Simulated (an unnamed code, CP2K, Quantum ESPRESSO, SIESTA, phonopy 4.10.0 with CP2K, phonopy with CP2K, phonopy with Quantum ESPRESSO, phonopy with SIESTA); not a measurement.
# RbZnBr3 (Pm-3m): frozen phonons in the unit cell, part 2 of 2

Is this structure of RbZnBr3 (Pm-3m) stable at the zone centre, and do the programs agree?

Quantum ESPRESSO 7.5; DFT PBE, scalar-relativistic, plane waves, JTH PAW pseudopotentials (first level; the others are named where they enter).

So far, highest optical zone-centre mode (no LO-TO term) (cm⁻¹): step 5 (from forces to phonons, Quantum ESPRESSO PBE (own cell)) 116; step 7 (from forces to phonons, SIESTA PBE DZP) 119; step 10 (force constants by phonopy, SIESTA PBE TZP) 137.

The structure was built from a prototype and need not be the compound's stable phase.

### Step 12. Displaced cells, CP2K GFN1-xTB

Extended tight binding keeps a minimal basis and fitted matrix elements, to save cost against DFT; its parameters were fitted to molecules.

This step: GFN1-xTB tight binding, periodic (CP2K 2026.2).

Input file forces.py:

```python
import os
import numpy as np
from ase.io import read, write
from ase.calculators.cp2k import CP2K
from glob import glob

INP = '''&FORCE_EVAL
 &DFT
  &QS
   METHOD xTB
   EPS_DEFAULT 1E-12
   &XTB
    GFN_TYPE 1
    DO_EWALD T
    CHECK_ATOMIC_CHARGES F
   &END
  &END
  &POISSON
   &EWALD
    EWALD_TYPE SPME
    ALPHA 1.0
    GMAX 75
   &END
  &END
  &KPOINTS
   SCHEME MONKHORST-PACK 6 6 6
   GAMMA_CENTERED T
  &END
  &SCF
   EPS_SCF 1E-6
   SCF_GUESS ATOMIC
   ADDED_MOS 10
   &DIAGONALIZATION
   &END
   &MIXING
    METHOD BROYDEN_MIXING
    ALPHA 0.2
    NBUFFER 10
   &END
   &SMEAR
    METHOD FERMI_DIRAC
    ELECTRONIC_TEMPERATURE 1160
   &END
  &END
 &END
&END'''

def calculator(label):
    return CP2K(command='mpirun -n 4 cp2k.psmp -s', label=label, xc=None, basis_set=None, basis_set_file=None, potential_file=None,
                pseudo_potential=None, cutoff=None, max_scf=200, poisson_solver=None, stress_tensor=False, print_level='MEDIUM', inp=INP)

forces = []
for name in sorted(glob('POSCAR-*')):
    atoms = read(name, format='vasp')
    atoms.calc = calculator(name.replace('POSCAR', 'disp'))
    forces.append(atoms.get_forces())
    print(name, 'energy', round(atoms.get_potential_energy(), 6), 'eV  largest force', round(float(abs(forces[-1]).max()), 5), 'eV/A', flush=True)
    atoms.calc.close()
np.save('forces.npy', np.array(forces))
```

Input file POSCAR:

```
Rb Zn Br
 1.0000000000000000
     5.3232223000000003    0.0000000000000000    0.0000000000000000
     0.0000000000000000    5.3232223000000003    0.0000000000000000
     0.0000000000000000    0.0000000000000000    5.3232223000000003
 Rb  Zn  Br 
   1   1   3
Direct
  0.0000000000000000  0.0000000000000000  0.0000000000000000
  0.5000000000000000  0.5000000000000000  0.5000000000000000
  0.5000000000000000  0.5000000000000000  0.0000000000000000
  0.5000000000000000  0.0000000000000000  0.5000000000000000
  0.0000000000000000  0.5000000000000000  0.5000000000000000
```

Input file displace.py:

```python
import phonopy
from phonopy.interface.calculator import read_crystal_structure, write_supercells_with_displacements

cell, info = read_crystal_structure('POSCAR', interface_mode='vasp')
ph = phonopy.Phonopy(cell, supercell_matrix=[1, 1, 1], primitive_matrix='P')
ph.generate_displacements(distance=0.03)
write_supercells_with_displacements('vasp', ph.supercell, ph.supercells_with_displacements)
ph.save('phonopy_disp.yaml')
print(len(ph.supercells_with_displacements), 'displaced supercells of', len(ph.supercell), 'atoms')
```

Launch:

```
$ python displace.py
$ python forces.py
```

Numbers from this step:

* net force left over, by displaced cell: 0, 0, 0 eV/Å

The largest force components lie between 0.016 and 0.060 eV/Å.

### Step 13. From forces to phonons, CP2K GFN1-xTB

Input file phonons.py:

```python
import numpy as np
import phonopy

ph = phonopy.load('phonopy_disp.yaml', produce_fc=False, is_nac=False)
f = np.load('forces.npy')
ph.forces = f - f.mean(axis=1, keepdims=True)
ph.produce_force_constants()
ph.symmetrize_force_constants()
ph.run_qpoints([[0, 0, 0]])
print('THz', np.round(ph.qpoints.frequencies[0], 3))
ph.set_irreps([0, 0, 0], degeneracy_tolerance=0.05)
ph.show_irreps()
```

Launch:

```
$ python phonons.py
```

Numbers from this step:

```yaml
highest_optical_zone_centre_mode_no_lo_to_term: 117.2 cm⁻¹
lowest_optical_zone_centre_mode: 17.12 cm⁻¹
```

No LO-TO term; unit eigenvectors of the mass-weighted matrix. The modes at Γ (shares of kinetic energy by element, %):

```csv
mode,frequency (cm⁻¹),symmetry,Rb %,Zn %,Br %
1,0.0,T1u,22,17,61
2,0.0,T1u,22,17,61
3,0.0,T1u,22,17,61
4,17.1,T1u,6,75,19
5,17.1,T1u,6,75,19
6,17.1,T1u,6,75,19
7,47.2,T1u,72,0,28
8,47.2,T1u,72,0,28
9,47.2,T1u,72,0,28
10,54.0,T2u,0,0,100
11,54.0,T2u,0,0,100
12,54.0,T2u,0,0,100
13,117.2,T1u,1,8,92
14,117.2,T1u,1,8,92
15,117.2,T1u,1,8,92
```

Displacements in mode 6 (17.1 cm⁻¹), the largest set to 1:
```
Rb1 -0.03  0.24 -0.24
Zn2  0.12 -1.00  1.00
Br3 -0.04  0.32  0.07
Br4 -0.04 -0.07 -0.32
Br5  0.01  0.32 -0.32
```

Displacements in mode 8 (47.2 cm⁻¹), the largest set to 1:
```
Rb1  0.02  1.00  0.03
Zn2  0.00  0.06  0.00
Br3 -0.01 -0.37 -0.01
Br4 -0.01 -0.39 -0.01
Br5 -0.01 -0.37 -0.01
```

The highest optical mode goes from 115.5 cm⁻¹ in the first level to 117.2 cm⁻¹ in the same cell, which was relaxed with PBE and not with GFN1-xTB. The imaginary modes of the first level are gone.

### Step 14. Side by side: Quantum ESPRESSO PBE JTH PAW 50 (own cell) and CP2K GFN1-xTB

Worked out from the results:

```yaml
root_mean_square_difference: 21.87 cm⁻¹
largest_difference: 43.46 cm⁻¹
```

Mode numbers are those of the first run; the acoustic modes at Γ are left out. Frequencies side by side, by row:

```csv
q (reciprocal lattice),mode,Quantum ESPRESSO PBE JTH PAW 50 (own cell) (cm⁻¹),CP2K GFN1-xTB (cm⁻¹)
0 0 0,1,-26.34,17.12
0 0 0,2,-26.34,17.12
0 0 0,3,-26.34,17.12
0 0 0,7,50.43,47.2
0 0 0,8,50.43,47.2
0 0 0,9,50.43,47.2
0 0 0,10,50.55,54
0 0 0,11,50.55,54
0 0 0,12,50.55,54
0 0 0,13,115.5,117.2
0 0 0,14,115.5,117.2
0 0 0,15,115.5,117.2
```

The largest difference on the solved modes is 43.5 cm⁻¹, 38 % of the first level's highest frequency, between 26i and 17 cm⁻¹ as paired by rank.

### Step 15. The ladder

Results are set side by side.

Optical modes at the zone centre, no LO-TO term. Levels:

| level | volume (Å³/atom) | highest (cm⁻¹) | median (cm⁻¹) | lowest optical (cm⁻¹) | imaginary modes |
| --- | --- | --- | --- | --- | --- |
| Quantum ESPRESSO PBE JTH PAW 50 (own cell) | 30.17 | 115.5 | 50.5 | -26.3 | 3 |
| SIESTA PBE DZP | 30.17 | 119.2 | 60.8 | -28.8 | 3 |
| SIESTA PBE TZP | 30.17 | 136.8 | 59.6 | 23.7 | 0 |
| CP2K GFN1-xTB | 30.17 | 117.2 | 50.6 | 17.1 | 0 |

The highest mode spans 115.5 to 136.8 cm⁻¹ over the rows.

### Step 16. What came out

```json
{
 "space group after relaxation": "Pm-3m",
 "highest and lowest optical mode, Quantum ESPRESSO PBE JTH PAW 50 (own cell)": "116 and -26 cm⁻¹",
 "highest and lowest optical mode, SIESTA PBE DZP": "119 and -29 cm⁻¹",
 "highest and lowest optical mode, SIESTA PBE TZP": "137 and 24 cm⁻¹",
 "highest and lowest optical mode, CP2K GFN1-xTB": "117 and 17 cm⁻¹",
 "highest optical zone-centre mode (no LO-TO term) (first level)": "115.5 cm⁻¹"
}
```

With Quantum ESPRESSO PBE the optical modes of RbZnBr3 at the zone centre run from 26i to 116 cm⁻¹, so the structure is a saddle point at this level. Without the LO-TO term the highest polar mode is the transverse one. In the first level's cell, SIESTA PBE DZP misses Quantum ESPRESSO PBE JTH PAW 50 by 7.6 %, and SIESTA PBE TZP, the farthest, misses it by 24 % of its highest frequency (root mean square). Of the further levels SIESTA PBE TZP and CP2K GFN1-xTB stand closest, 11 % apart by the same measure, nearer to each other than either is to the first. Imaginary modes count as negative numbers here; near zero a small change of the force constants moves a frequency far, so these shares overstate differences in soft modes and another measure could rank the levels otherwise. Where modes are paired by rank, a crossing of modes can hide larger changes than these shares show. Only Quantum ESPRESSO PBE JTH PAW 50 (own cell) and SIESTA PBE DZP have imaginary modes at the zone centre. No LO-TO term was added to the displaced-cell results, so polar modes near Γ lack their splitting. Fitted and semiempirical models are trusted only near the systems that they were fitted to. These are harmonic frequencies at zero temperature: anharmonic shifts and linewidths and thermal expansion are left out. The structure is a hypothetical one, built on a prototype. The electrons are smeared by 0.0999611 and 0.1 eV in the forces, which acts like an electron temperature; in a metal or semimetal, modes can move by several per cent with it and with the k mesh.

[Host names and launcher messages were left out of these logs when they were recorded.]

[Logs are printed without paths, hosts, clocks, repeated set-up lines and the standing remarks that a program may print on its own settings, such as how far it seeks lower states.]

[Hosts, paths, dates, database ids (printed as entryN), source tags and the programs' standing remarks are cut or masked in the printed files.]
